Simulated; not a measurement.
# TeMoS (2H monolayer): band gap by G0W0 on LDA

Aim: the quasiparticle gap of TeMoS (2H monolayer), starting from LDA.

Program: an electronic-structure code. Level of theory: LDA, then G0W0 on it, plane waves, PAW. Results are calculated unless marked as measured.

Most raw output is cut from this account.

## 1. The structure

The cell holds 3 atoms: 1 Mo, 1 S and 1 Te. Cell: a = 3.293 Å, b = 3.293 Å, c = 29.900 Å, α = 90.0°, β = 90.0°, γ = 120.0°. Vacuum lies along c.

As a file:

```cif
data_structure
_symmetry_space_group_name_H-M 'P 1'
_symmetry_Int_Tables_number 1
_cell_length_a 3.2925
_cell_length_b 3.2925
_cell_length_c 29.9000
_cell_angle_alpha 90.000
_cell_angle_beta 90.000
_cell_angle_gamma 120.000
_cell_volume 280.71
loop_
_atom_site_label
_atom_site_type_symbol
_atom_site_fract_x
_atom_site_fract_y
_atom_site_fract_z
_atom_site_occupancy
Mo1 Mo 0.33333 0.66667 0.50714 1
S2 S 0.66667 0.33333 0.55605 1
Te3 Te 0.66667 0.33333 0.44395 1
```

The structure was relaxed with LDA. The runs that relaxed it are not among those shown. Spin-orbit coupling is left out unless a step names it. The Coulomb interaction is cut off across the vacuum.

The logs state that the PAW files were generated under PBE.

## 2. The LDA band structure

Levels along a band path and on the mesh show where this functional puts the band edges.

This step: DFT, LDA, plane waves, PAW; PAW set soft_1.

The input, input.yaml:

```yaml
crystal:
  lattice:
    - [3.2925139257, 0.0, 0.0]
    - [-1.6462569628, 2.851400702, 0.0]
    - [0.0, 0.0, 29.9]
  atoms:
    - { symbol: Mo, position: [0.3333333333, 0.6666666667, 0.5071447089] }
    - { symbol: S, position: [0.6666666667, 0.3333333333, 0.5560503615] }
    - { symbol: Te, position: [0.6666666667, 0.3333333333, 0.4439496385] }
  periodic: [true, true, false]
kpoints:
  mp_grid: { grid: [6, 6, 1] }
  band_path:
    path:
      - [0, 0, 0]
      - [0.5, 0, 0]
      - [0.3333333333333, 0.3333333333333, 0]
      - [0, 0, 0]
    npoints: 10
hamiltonian:
  xc: lda
  pseudopotentials: { kind: paw, paw: { folder: soft_1 }, xc_functional: pbe }
scf:
  occupations: { method: fermi_dirac, width: 0.02 }
  n_extra_bands: 5
output:
  eigenvalues: true
  write_density: true
  write_potential: true
  elf: true
  volumetric_format: npy
```

Run with:

```console
$ dft run input.yaml --threads 4 --pin off --max-ram 17510MiB --backend cpu --events-out ev --progress --plain --runs-dir out
```

Elapsed: 3.3 s, on 4 threads of Arm Neoverse V2, shared host; peak memory 0.51 GiB; 12 s of CPU time.

Numbers from this step:

- filled bands: 18
- gap: 1.191 eV
- valence top at: k = (0.050, 0.000, 0.000)
- conduction bottom at: k = (0.200, 0.200, 0.000)
- least direct gap: 1.579 eV
- cell height: 29.9 Å
- thickness between outer atoms: 3.352 Å
- ionisation potential (top face): 6.135 eV
- electron affinity (top face): 4.944 eV

Over mesh and path the gap is 1.191 eV, from k = (0.050, 0.000, 0.000) to k = (0.200, 0.200, 0.000). The least direct gap found is 1.579 eV, at k = (0.333, 0.333, 0.000). On the 6×6×1 mesh alone the same run gives 1.223 eV, so that mesh misses an edge of LDA: 1.223 − 1.191 = +0.032 eV. The program's warnings for this run: xc potential rough in thin density.

Electronic bands along the path, in eV, zero at the top of the highest nominally filled band:

```csv
point,band 15,band 16,band 17,band 18,band 19,band 20,band 21,band 22
Γ,-2.65,-0.96,-0.96,0.00,2.74,2.74,3.90,3.90
halfway,-2.69,-1.84,-1.11,-0.64,1.44,2.32,2.76,3.77
M,-3.10,-2.07,-0.76,-0.50,1.80,1.88,3.31,4.00
halfway,-3.25,-2.41,-1.99,-0.37,1.54,2.30,2.96,3.73
K,-3.44,-3.21,-2.08,-0.36,1.22,2.21,3.06,4.47
halfway,-3.11,-1.78,-1.58,-0.43,1.23,2.03,2.54,3.74
Γ,-2.65,-0.96,-0.96,0.00,2.74,2.74,3.90,3.90
```

Electrostatic potential energy in the ca plane at fractional y = 0.333, with atoms of S and Te within 0.2 Å of it. With pseudopotentials it is smooth inside the atoms' cores, unlike the true potential.

Ten even steps from '0' (-40 eV) to '9' (1 eV), each cell a mean:
```
99999999999985212578777645799999999999999999
99999999999861252168885100489999999999999999
99999999999851797058883000179999999999999999
99999999999861585168884000289999999999999999
99999999999973111378887312689999999999999999
99999999999987545777677777899999999999999999
99999999999998888876557889999999999999999999
99999999999998888875457899999999999999999999
99999999999988777876667888999999999999999999
```
Columns run along c (16.0 Å, from fractional 0.26 to 0.80 of the cell; values clipped at the 3rd and 97th percentile), rows up along a (3.3 Å). Atoms in or near the plane, at fractional coordinates: S at (0.56, 0.67), Te at (0.44, 0.67).

ELF in the ca plane at fractional y = 0.333, with atoms of S and Te within 0.2 Å of it. It is the smooth field of the valence electrons, not physical close to the nuclei.

Values, 5 rows by 16 columns, each cell a mean:
```
0.00 0.00 0.00 0.00 0.12 0.63 0.57 0.34 0.38 0.43 0.72 0.82 0.35 0.02 0.00 0.00
0.00 0.00 0.00 0.01 0.24 0.78 0.40 0.10 0.35 0.51 0.23 0.90 0.55 0.05 0.00 0.00
0.00 0.00 0.00 0.00 0.13 0.64 0.56 0.33 0.38 0.44 0.71 0.82 0.36 0.02 0.00 0.00
0.00 0.00 0.00 0.00 0.01 0.16 0.39 0.43 0.25 0.25 0.41 0.25 0.04 0.00 0.00 0.00
0.00 0.00 0.00 0.00 0.01 0.14 0.37 0.42 0.24 0.24 0.38 0.22 0.03 0.00 0.00 0.00
```
Columns run along c (16.0 Å, from fractional 0.21 to 0.74 of the cell), rows up along a (3.3 Å). Atoms in or near the plane, at fractional coordinates: S at (0.56, 0.67), Te at (0.44, 0.67).

## 3. G0W0 on the 6×6×1 mesh

G0W0 replaces the xc potential by a self-energy built once from the orbitals of the start. Levels are corrected in the window of bands that the input names, at points of the mesh.

This step: G0W0 on LDA, plane waves, PAW; PAW set soft_1.

input.yaml, the sections that differ from step 2:

```yaml
kpoints:
  mp_grid: { grid: [6, 6, 1] }
scf:
  occupations: { method: fixed }
  convergence: { dr2_threshold: 1.0e-10 }
gw:
  n_empty_bands: 414
  ecut_chi: 75.0
  qp_bands: [v2, c2]
  qp_kpoints: band_edges
  screening: { model: contour_deformation }
# crystal, hamiltonian: as in step 2
# output: removed
```

Elapsed: 2.6 min, on 4 threads; peak memory 3.7 GiB.

This step gave:

| Quantity | Value |
| --- | --- |
| bands summed | 432 |
| plane waves in the screening matrix | 421 |
| q-points in the mesh | 36 |
| G0W0 gap over the corrected points | 1.904 eV |
| k of the valence top | 0, 0, 0 |
| k of the conduction bottom | 0.1667, 0.1667, 0 |
| starting gap on the mesh | 1.223 eV |
| Z at the valence top | 0.7080 |
| Z at the conduction bottom | 0.7226 |
| least direct G0W0 gap over the corrected points | 2.193 eV |

Over all 7 irreducible mesh points the G0W0 gap is 1.904 eV, from k = Γ to k = (0.167, 0.167, 0.000). The LDA gap of this run on the mesh is 1.223 eV. Other states bound it: the two that bound the G0W0 gap lie 1.229 eV apart in LDA, so state for state the correction is 1.904 − 1.229 = +0.675 eV, while gap against gap it is 1.904 − 1.223 = +0.681 eV.

Labels follow the order of the start: v1 is the top filled band, c1 the lowest empty one; levels that stay degenerate share a row, the window can cut a multiplet, doubted levels are not marked in this list, bands outside the window were not corrected, and the list may be a part of the corrected levels. Levels before and after the correction, in eV, zero at the valence-band top of each column:

```csv
,conduction bottom,valence top
Kohn-Sham,1.22,0.00
G0W0,1.90,0.00
```

```csv
,level,occupation,energy (eV)
Kohn-Sham,Γ v2,2,-0.957
Kohn-Sham,Γ v1,2,0.000
Kohn-Sham,Γ c1-c2,0,2.736
Kohn-Sham,(0.167 0.167 0) v2,2,-1.580
Kohn-Sham,(0.167 0.167 0) v1,2,-0.434
Kohn-Sham,(0.167 0.167 0) c1,0,1.229
Kohn-Sham,(0.167 0.167 0) c2,0,2.032
G0W0,Γ v2,2,-0.762
G0W0,Γ v1,2,0.000
G0W0,Γ c1-c2,0,3.395
G0W0,(0.167 0.167 0) v2,2,-1.710
G0W0,(0.167 0.167 0) v1,2,-0.417
G0W0,(0.167 0.167 0) c1,0,1.904
G0W0,(0.167 0.167 0) c2,0,2.745
```

The parts of the quasiparticle energy for the two states that bound the G0W0 gap, in eV on the run's own scale (QP = start + Σx + Σc − Vxc, with Σc at the quasiparticle energy):

```csv
edge,k,band,start,Σx,Σc,Vxc,Z,QP
valence top,Γ,18,−5.414,−17.894,0.813,−17.161,0.708,−5.333
conduction bottom,"(0.167, 0.167, 0.000)",19,−4.185,−13.493,−3.518,−17.766,0.723,−3.430
```

## 4. Spin-orbit coupling

This run has two-component orbitals with spin-orbit coupling.

This step: DFT, LDA with spin-orbit coupling, plane waves, PAW; PAW set soft_1.

The input, input.yaml:

```yaml
crystal:
  lattice:
    - [3.2925139257, 0.0, 0.0]
    - [-1.6462569628, 2.851400702, 0.0]
    - [0.0, 0.0, 29.9]
  atoms:
    - { symbol: Mo, position: [0.3333333333, 0.6666666667, 0.5071447089] }
    - { symbol: S, position: [0.6666666667, 0.3333333333, 0.5560503615] }
    - { symbol: Te, position: [0.6666666667, 0.3333333333, 0.4439496385] }
  periodic: [true, true, false]
kpoints:
  mp_grid: { grid: [6, 6, 1] }
  band_path:
    path:
      - [0.0, 0.0, 0.0]
      - [0.5, 0.0, 0.0]
      - [0.3333333333, 0.3333333333, 0.0]
      - [0.05, 0.0, 0.0]
      - [0.2, 0.2, 0.0]
    npoints: 1
hamiltonian:
  xc: lda
  pseudopotentials: { kind: paw_fr, paw: { folder: soft_1 }, xc_functional: pbe }
scf:
  occupations: { method: fermi_dirac, width: 0.02 }
  n_extra_bands: 10
magnetization:
  noncollinear: true
  spin_orbit: true
output:
  eigenvalues: true
```

It took 9.9 s on 4 threads; peak memory 1.2 GiB.

Numbers from this step:

* gap: 1.165 eV
* valence top at: k = (0.050, 0.000, 0.000)
* conduction bottom at: k = (0.200, 0.200, 0.000)
* least direct gap: 1.465 eV
* cell height: 29.9 Å
* thickness between outer atoms: 3.352 Å
* ionisation potential (top face): 6.117 eV
* electron affinity (top face): 4.951 eV

Over mesh and listed points the gap is 1.165 eV, from k = (0.050, 0.000, 0.000) to k = (0.200, 0.200, 0.000). The least direct gap found is 1.465 eV, at k = (0.333, 0.333, 0.000). On the 6×6×1 mesh alone the same run gives 1.199 eV, so that mesh misses an edge of LDA+SOC: 1.199 − 1.165 = +0.034 eV. LDA+SOC against LDA: 1.165 − 1.191 = −0.026 eV, with the same mesh, set of files (read in its fully relativistic form for the spin-orbit run) and cutoff, and both edges at the same k points. The spin-orbit run sees mesh and listed points alone, so its gap is an upper bound: the coupling can move an edge off these points, the more so as this crystal has no centre of inversion, and the change over the zone, its sign included where it is small, is not known.

## 5. The runs together

Each gap is the least one over the points named; times are wall times on shared hosts, not benchmarks. A G0W0 time includes the run's own self-consistent start. Runs with listed points see these and the mesh alone, so an edge that moves elsewhere is missed. Rows marked * are further runs, not shown as steps, whose inputs differ from the G0W0 step on the same start in the columns given; solver thresholds can differ too.

```csv
level,mesh,"files, cutoff","bands summed, screening",points,gap (eV),valence top,conduction bottom,least direct gap (eV),time
LDA,6×6×1,"soft_1 PAW, 420 eV",-,mesh and path,1.191,"(0.050, 0.000, 0.000)","(0.200, 0.200, 0.000)",1.579,3.3 s
LDA+SOC,6×6×1,"soft_1 PAW, 420 eV",-,mesh and listed points,1.165,"(0.050, 0.000, 0.000)","(0.200, 0.200, 0.000)",1.465,9.9 s
G0W0@LDA*,6×6×1,"soft_1 PAW, 420 eV","185, 41 eV",all 7 irreducible mesh points,1.894,Γ,"(0.167, 0.167, 0.000)",2.189,33 s
G0W0@LDA,6×6×1,"soft_1 PAW, 420 eV","432, 75 eV",all 7 irreducible mesh points,1.904,Γ,"(0.167, 0.167, 0.000)",2.193,2.6 min
```

## 6. Results

```
LDA gap over mesh and path                      : 1.191 eV, from k = (0.050, 0.000, 0.000) to k = (0.200, 0.200, 0.000)
G0W0@LDA gap over all 7 irreducible mesh points : 1.904 eV, from k = Γ to k = (0.167, 0.167, 0.000)
LDA+SOC gap over mesh and listed points         : 1.165 eV
GW settings                                     : 6×6×1 mesh, 414 empty bands, screening to 75 eV, PAW set soft_1 files
known limits                                    : finite bands, screening cutoff and k mesh; no spin-orbit coupling in G0W0
```

**Reading.** Over all 7 irreducible mesh points the G0W0 gap is 1.904 eV, from k = Γ to k = (0.167, 0.167, 0.000). The LDA gap of this run on the mesh is 1.223 eV. Other states bound it: the two that bound the G0W0 gap lie 1.229 eV apart in LDA, so state for state the correction is 1.904 − 1.229 = +0.675 eV, while gap against gap it is 1.904 − 1.223 = +0.681 eV. The valence state moves by −5.333 − (−5.414) = +0.081 eV and the conduction state by −3.430 − (−4.185) = +0.755 eV, on the run's own scale; with 185 bands the edge states move by +0.373 and +1.038 eV, so the split between the edges depends on the bands and cutoff. Over mesh and path, LDA puts the valence top at k = (0.050, 0.000, 0.000) and conduction bottom at k = (0.200, 0.200, 0.000), where no G0W0 correction was computed. The G0W0 gap over the whole zone is therefore not known from this run; at its settings it can only be equal to or under the 1.904 eV found, and no correction is carried over from another point. For the start itself the gap is 1.191 eV over mesh and path and 1.223 eV on the mesh of the G0W0 run. From 185 bands and 41 eV to 432 bands and 75 eV the gap moves by 1.904 − 1.894 = +0.010 eV; bands and screening cutoff rise together, so their parts are not told apart. Two runs can't test a law of convergence, so the limit is not known. LDA+SOC against LDA: 1.165 − 1.191 = −0.026 eV, with the same mesh, set of files (read in its fully relativistic form for the spin-orbit run) and cutoff, and both edges at the same k points. The spin-orbit run sees mesh and listed points alone, so its gap is an upper bound: the coupling can move an edge off these points, the more so as this crystal has no centre of inversion, and the change over the zone, its sign included where it is small, is not known. What spin-orbit coupling does to the G0W0 levels was not computed, so no sum with the G0W0 gap is formed. The G0W0 runs are scalar-relativistic. No pair of G0W0 runs that differ in the mesh alone is shown (6×6×1 is a supercell whose nearest images lie 20 Å apart), so the error from the mesh is not known here. G0W0 is shown with one set of atomic data (soft_1 PAW), so the error from the files is not known here.

[Paths, hosts, dates, memory and timing lines, banners, echoed tables and standing remarks are left out of the program output.]

[Logs are printed without paths, hosts, clocks, repeated set-up lines and the standing remarks that a program may print on its own settings, such as how far it seeks lower states.]

[Runs of the session that timed out or met a known fault of the program may be left out.]

[Cells called generated may have been cut or substituted from an entry of the Crystallography Open Database or the Materials Project.]

[Hosts, paths, dates, database ids (printed as entryN), source tags and the programs' standing remarks are cut or masked in the printed files.]
